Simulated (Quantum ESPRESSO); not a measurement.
# Carriers in LaSb (invented, zincblende type), part 3 of 7

How do electrons and holes move in LaSb (invented, zincblende type)? Find the band edges, their curvature and the transport coefficients against doping.

Quantum ESPRESSO 7.5; DFT PBE, scalar-relativistic, plane waves, GBRV ultrasoft pseudopotentials.

So far, gap on the ground-state mesh (eV): step 2 (a first look on a coarse mesh) 1.28; step 3 (relaxation) 1.33. The relaxed cell has a = 7.279 Å (conventional setting).

## Step 4: Ground state

The self-consistent density of the unstrained cell, on which its band runs build.

scf.in reads:

```
 &control
    calculation='scf',
    prefix='x',
    outdir='./tmp',
    pseudo_dir='./pseudo',
    tprnfor=.true.,
    tstress=.true.,
 /
 &system
    ibrav=0,
    nat=2,
    ntyp=2,
    ecutwfc=40.0,
    ecutrho=240.0,
    occupations='fixed',
    nbnd=15,
 /
 &electrons
    conv_thr=1.0d-12,
    mixing_beta=0.7,
    electron_maxstep=100,
 /
ATOMIC_SPECIES
 La    138.9055  La.upf
 Sb    121.7600  Sb.upf
CELL_PARAMETERS angstrom
     0.000000000    3.639672518    3.639672518
     3.639672518    0.000000000    3.639672518
     3.639672518    3.639672518    0.000000000
ATOMIC_POSITIONS crystal
 La     0.000000000   0.000000000   0.000000000
 Sb     0.250000000   0.250000000   0.250000000
K_POINTS automatic
 6 6 6 0 0 0
```

Started as:

```console
OMP_NUM_THREADS=1 mpirun -n 4 pw.x -nk 4 -in scf.in > scf.out
```

The log of the run:

```text
[banner, memory and clock lines left out]
Program PWSCF v.7.5

     Message from routine setup:
     using ibrav=0 with symmetry is DISCOURAGED, use correct ibrav instead

     G-vector sticks info

     bravais-lattice index     =            0
     lattice parameter (alat)  =       9.7269  a.u.
     unit-cell volume          =     650.7490 (a.u.)^3
     number of atoms/cell      =            2
     number of atomic types    =            2
     number of electrons       =        26.00
     number of Kohn-Sham states=           15
     kinetic-energy cutoff     =      40.0000  Ry
     charge density cutoff     =     240.0000  Ry
     scf convergence threshold =      1.0E-12
     mixing beta               =       0.7000
     number of iterations used =            8  plain     mixing
     Exchange-correlation=  SLA  PW   PBX  PBC
                           (   1   4   3   4   0   0   0)

     celldm(1)=   9.726939  celldm(2)=   0.000000  celldm(3)=   0.000000
     celldm(4)=   0.000000  celldm(5)=   0.000000  celldm(6)=   0.000000

     crystal axes: (cart. coord. in units of alat)
               a(1) = (   0.000000   0.707107   0.707107 )
               a(2) = (   0.707107   0.000000   0.707107 )
               a(3) = (   0.707107   0.707107   0.000000 )

     reciprocal axes: (cart. coord. in units 2 pi/alat)
               b(1) = ( -0.707107  0.707107  0.707107 )
               b(2) = (  0.707107 -0.707107  0.707107 )
               b(3) = (  0.707107  0.707107 -0.707107 )

     PseudoPot. # 1 for La read from file:
     ./pseudo/La.upf
     Pseudo is Ultrasoft + core correction, Zval = 11.0
     Using radial grid of  995 points,  8 beta functions with:
                l(1) =   0
                l(2) =   0
                l(3) =   1
                l(4) =   1
                l(5) =   2
                l(6) =   2
                l(7) =   3
                l(8) =   3
     Q(r) pseudized with  8 coefficients,  rinner =    1.700   1.700   1.700
                                                       1.700   1.700   1.700
                                                       1.700

     PseudoPot. # 2 for Sb read from file:
     ./pseudo/Sb.upf
     Pseudo is Ultrasoft + core correction, Zval = 15.0
     Using radial grid of  891 points,  6 beta functions with:
                l(1) =   0
                l(2) =   0
                l(3) =   1
                l(4) =   1
                l(5) =   2
                l(6) =   2
     Q(r) pseudized with  8 coefficients,  rinner =    1.350   1.350   1.350
                                                       1.350   1.350

     atomic species   valence    mass     pseudopotential
     La               11.00   138.90550     La( 1.00)
     Sb               15.00   121.76000     Sb( 1.00)

     24 Sym. Ops. (no inversion) found

   Cartesian axes

     site n.     atom                  positions (alat units)
         1        La     tau(   1) = (   0.0000000   0.0000000   0.0000000  )
         2        Sb     tau(   2) = (   0.3535534   0.3535534   0.3535534  )

     number of k points=    16
                       cart. coord. in units 2pi/alat
        k(    1) = (   0.0000000   0.0000000   0.0000000), wk =   0.0092593
        k(    2) = (   0.1178511   0.1178511  -0.1178511), wk =   0.0740741
        k(    3) = (   0.2357023   0.2357023  -0.2357023), wk =   0.0740741
        k(    4) = (  -0.3535534  -0.3535534   0.3535534), wk =   0.0370370
        k(    5) = (   0.2357023   0.0000000  -0.0000000), wk =   0.0555556
        k(    6) = (   0.3535534   0.1178511  -0.1178511), wk =   0.2222222
        k(    7) = (  -0.2357023  -0.4714045   0.4714045), wk =   0.2222222
        k(    8) = (  -0.1178511  -0.3535534   0.3535534), wk =   0.2222222
        k(    9) = (   0.0000000  -0.2357023   0.2357023), wk =   0.1111111
        k(   10) = (   0.4714045   0.0000000  -0.0000000), wk =   0.0555556
        k(   11) = (  -0.1178511  -0.5892557   0.5892557), wk =   0.2222222
        k(   12) = (  -0.0000000  -0.4714045   0.4714045), wk =   0.1111111
        k(   13) = (  -0.7071068   0.0000000   0.0000000), wk =   0.0277778
        k(   14) = (  -0.2357023  -0.4714045   0.7071068), wk =   0.2222222
        k(   15) = (  -0.1178511  -0.3535534   0.5892557), wk =   0.2222222
        k(   16) = (  -0.7071068   0.2357023   0.0000000), wk =   0.1111111

     Dense  grid:    40821 G-vectors     FFT dimensions: (  48,  48,  48)

     Smooth grid:    22219 G-vectors     FFT dimensions: (  40,  40,  40)

     Check: negative core charge=   -0.000004

     Initial potential from superposition of free atoms

     starting charge      24.9679, renormalised to      26.0000

     negative rho (up, down):  7.470E-02 0.000E+00
     Starting wfcs are   29 randomized atomic wfcs

     per-process dynamical memory:    39.9 Mb

     Self-consistent Calculation

     iteration #  1     ecut=    40.00 Ry     beta= 0.70
     Davidson diagonalization with overlap
     ethr =  1.00E-02,  avg # of iterations =  2.0

     negative rho (up, down):  6.265E-02 0.000E+00

     total energy              =    -287.51685413 Ry
     estimated scf accuracy    <       0.36642999 Ry

     iteration #  2     ecut=    40.00 Ry     beta= 0.70
     Davidson diagonalization with overlap
     ethr =  1.41E-03,  avg # of iterations =  2.0

     negative rho (up, down):  5.837E-02 0.000E+00

     total energy              =    -287.61656336 Ry
     estimated scf accuracy    <       0.04272991 Ry

     iteration #  3     ecut=    40.00 Ry     beta= 0.70
     Davidson diagonalization with overlap
     ethr =  1.64E-04,  avg # of iterations =  7.8

     negative rho (up, down):  5.212E-02 0.000E+00

     total energy              =    -287.62644626 Ry
     estimated scf accuracy    <       0.00586970 Ry

     iteration #  4     ecut=    40.00 Ry     beta= 0.70
     Davidson diagonalization with overlap
     c_bands:  1 eigenvalues not converged
     ethr =  2.26E-05,  avg # of iterations =  9.5

     negative rho (up, down):  5.047E-02 0.000E+00

     total energy              =    -287.62826360 Ry
     estimated scf accuracy    <       0.00077358 Ry

     iteration #  5     ecut=    40.00 Ry     beta= 0.70
     Davidson diagonalization with overlap
     ethr =  2.98E-06,  avg # of iterations =  6.2

     negative rho (up, down):  5.112E-02 0.000E+00

     total energy              =    -287.62836126 Ry
     estimated scf accuracy    <       0.00004622 Ry

     iteration #  6     ecut=    40.00 Ry     beta= 0.70
     Davidson diagonalization with overlap
     ethr =  1.78E-07,  avg # of iterations =  6.8

     negative rho (up, down):  5.109E-02 0.000E+00

     total energy              =    -287.62838840 Ry
     estimated scf accuracy    <       0.00001075 Ry

     iteration #  7     ecut=    40.00 Ry     beta= 0.70
     Davidson diagonalization with overlap
     ethr =  4.14E-08,  avg # of iterations =  4.1

     negative rho (up, down):  5.118E-02 0.000E+00

     total energy              =    -287.62839200 Ry
     estimated scf accuracy    <       0.00000063 Ry

     iteration #  8     ecut=    40.00 Ry     beta= 0.70
     Davidson diagonalization with overlap
     ethr =  2.41E-09,  avg # of iterations =  4.0

     negative rho (up, down):  5.119E-02 0.000E+00

     total energy              =    -287.62839226 Ry
     estimated scf accuracy    <       0.00000002 Ry

     iteration #  9     ecut=    40.00 Ry     beta= 0.70
     Davidson diagonalization with overlap
     ethr =  7.36E-11,  avg # of iterations =  5.6

     negative rho (up, down):  5.119E-02 0.000E+00

     total energy              =    -287.62839228 Ry
     estimated scf accuracy    <          6.6E-09 Ry

     iteration # 10     ecut=    40.00 Ry     beta= 0.70
     Davidson diagonalization with overlap
     ethr =  2.56E-11,  avg # of iterations =  3.9

     negative rho (up, down):  5.119E-02 0.000E+00

     total energy              =    -287.62839228 Ry
     estimated scf accuracy    <          3.5E-11 Ry

     iteration # 11     ecut=    40.00 Ry     beta= 0.70
     Davidson diagonalization with overlap
     ethr =  1.34E-13,  avg # of iterations =  7.4

     negative rho (up, down):  5.119E-02 0.000E+00

     total energy              =    -287.62839228 Ry
     estimated scf accuracy    <          1.5E-11 Ry

     iteration # 12     ecut=    40.00 Ry     beta= 0.70
     Davidson diagonalization with overlap
     ethr =  1.00E-13,  avg # of iterations =  3.1

     negative rho (up, down):  5.119E-02 0.000E+00

     End of self-consistent calculation

          k = 0.0000 0.0000 0.0000 (  2733 PWs)   bands (ev):

   -27.0885 -21.4201 -21.4201 -21.4201 -21.4035 -21.4035 -10.6952 -10.6952
   -10.6952  -2.2620   4.6224   4.6224   4.6224   7.2166   8.0128

          k = 0.1179 0.1179-0.1179 (  2770 PWs)   bands (ev):

   -27.0879 -21.4199 -21.4199 -21.4187 -21.4035 -21.4035 -10.7270 -10.6994
   -10.6994  -2.1525   4.4191   4.7092   4.7092   7.4917   7.7676

          k = 0.2357 0.2357-0.2357 (  2785 PWs)   bands (ev):

   -27.0867 -21.4196 -21.4196 -21.4159 -21.4035 -21.4035 -10.7892 -10.7078
   -10.7078  -1.9368   4.2817   4.8649   4.8649   7.7239   7.7247

          k =-0.3536-0.3536 0.3536 (  2788 PWs)   bands (ev):

   -27.0861 -21.4194 -21.4194 -21.4145 -21.4035 -21.4035 -10.8197 -10.7120
   -10.7120  -1.8316   4.3329   4.9293   4.9293   7.6605   7.7607

          k = 0.2357 0.0000-0.0000 (  2754 PWs)   bands (ev):

   -27.0877 -21.4197 -21.4197 -21.4185 -21.4035 -21.4034 -10.7287 -10.7053
   -10.7053  -2.1156   4.2882   4.7895   4.7895   7.4526   7.6028

          k = 0.3536 0.1179-0.1179 (  2790 PWs)   bands (ev):

   -27.0867 -21.4194 -21.4194 -21.4162 -21.4036 -21.4033 -10.7754 -10.7151
   -10.7145  -1.9345   4.1626   4.9133   4.9715   7.3299   7.8091

          k =-0.2357-0.4714 0.4714 (  2792 PWs)   bands (ev):

   -27.0859 -21.4192 -21.4192 -21.4143 -21.4035 -21.4034 -10.8120 -10.7271
   -10.7178  -1.7928   4.3403   4.8656   5.0592   7.4256   7.7355

          k =-0.1179-0.3536 0.3536 (  2779 PWs)   bands (ev):

   -27.0861 -21.4194 -21.4192 -21.4147 -21.4035 -21.4035 -10.8025 -10.7296
   -10.7120  -1.8282   4.3837   4.7975   4.9869   7.5667   7.6466

          k = 0.0000-0.2357 0.2357 (  2790 PWs)   bands (ev):

   -27.0871 -21.4197 -21.4195 -21.4170 -21.4035 -21.4034 -10.7597 -10.7163
   -10.7028  -2.0071   4.2911   4.8153   4.8156   7.5875   7.6362

          k = 0.4714 0.0000-0.0000 (  2798 PWs)   bands (ev):

   -27.0861 -21.4190 -21.4190 -21.4152 -21.4037 -21.4032 -10.7934 -10.7253
   -10.7253  -1.8252   3.9405   5.2191   5.2191   6.9571   7.8206

          k =-0.1179-0.5893 0.5893 (  2784 PWs)   bands (ev):

   -27.0855 -21.4189 -21.4188 -21.4138 -21.4037 -21.4032 -10.8136 -10.7397
   -10.7294  -1.7184   4.0343   5.2416   5.3517   6.9799   7.7308

          k =-0.0000-0.4714 0.4714 (  2774 PWs)   bands (ev):

   -27.0855 -21.4190 -21.4189 -21.4135 -21.4036 -21.4034 -10.8084 -10.7518
   -10.7228  -1.7191   4.4008   4.8491   5.2253   7.0410   7.7134

          k =-0.7071 0.0000 0.0000 (  2778 PWs)   bands (ev):

   -27.0853 -21.4187 -21.4187 -21.4135 -21.4038 -21.4032 -10.8248 -10.7352
   -10.7352  -1.6826   3.8621   5.5202   5.5202   6.9193   7.7105

          k =-0.2357-0.4714 0.7071 (  2781 PWs)   bands (ev):

   -27.0859 -21.4192 -21.4190 -21.4145 -21.4036 -21.4033 -10.7994 -10.7370
   -10.7207  -1.7903   4.2157   4.8947   5.2025   7.2408   7.6879

          k =-0.1179-0.3536 0.5893 (  2778 PWs)   bands (ev):

   -27.0855 -21.4191 -21.4189 -21.4135 -21.4036 -21.4034 -10.8098 -10.7467
   -10.7265  -1.7191   4.5184   4.6307   5.3373   7.0552   7.7094

          k =-0.7071 0.2357 0.0000 (  2770 PWs)   bands (ev):

   -27.0853 -21.4189 -21.4187 -21.4133 -21.4037 -21.4033 -10.8148 -10.7454
   -10.7355  -1.6826   4.1907   4.9970   5.5356   6.8659   7.7011

     highest occupied, lowest unoccupied level (ev):     5.5356    6.8659

!    total energy              =    -287.62839228 Ry
     estimated scf accuracy    <          4.6E-13 Ry

     The total energy is the sum of the following terms:
     one-electron contribution =    -138.45070236 Ry
     hartree contribution      =      78.63683684 Ry
     xc contribution           =     -93.25467004 Ry
     ewald contribution        =    -134.55985672 Ry

     convergence has been achieved in  12 iterations

     negative rho (up, down):  5.119E-02 0.000E+00

     Forces acting on atoms (cartesian axes, Ry/au):

     atom    1 type  1   force =     0.00000000    0.00000000   -0.00000000
     atom    2 type  2   force =    -0.00000000   -0.00000000    0.00000000

     Total force =     0.000000     Total SCF correction =     0.000000

     Computing stress (Cartesian axis) and pressure

     negative rho (up, down):  5.119E-02 0.000E+00
          total   stress  (Ry/bohr**3)                   (kbar)     P=        0.31
   0.00000211  -0.00000000  -0.00000000            0.31       -0.00       -0.00
  -0.00000000   0.00000211  -0.00000000           -0.00        0.31       -0.00
  -0.00000000  -0.00000000   0.00000211           -0.00       -0.00        0.31

     XML data file, charge density, pseudopotentials, collected wavefunctions
```

It took 10 s on 4 MPI ranks of AMD EPYC 7R13 (Zen 3), shared host; peak memory 0.19 GiB; 41 s of CPU time.

At this level the gap is 1.33 eV on the k-mesh of the self-consistent run, which can miss the band edges.

[end of part 3 of 7]

[Launcher and loader lines and one remark on files are left out of these logs.]

[Logs are printed without paths, hosts, clocks, repeated set-up lines and the standing remarks that a program may print on its own settings, such as how far it seeks lower states.]

[Hosts, paths, dates, database ids (printed as entryN), source tags and the programs' standing remarks are cut or masked in the printed files.]
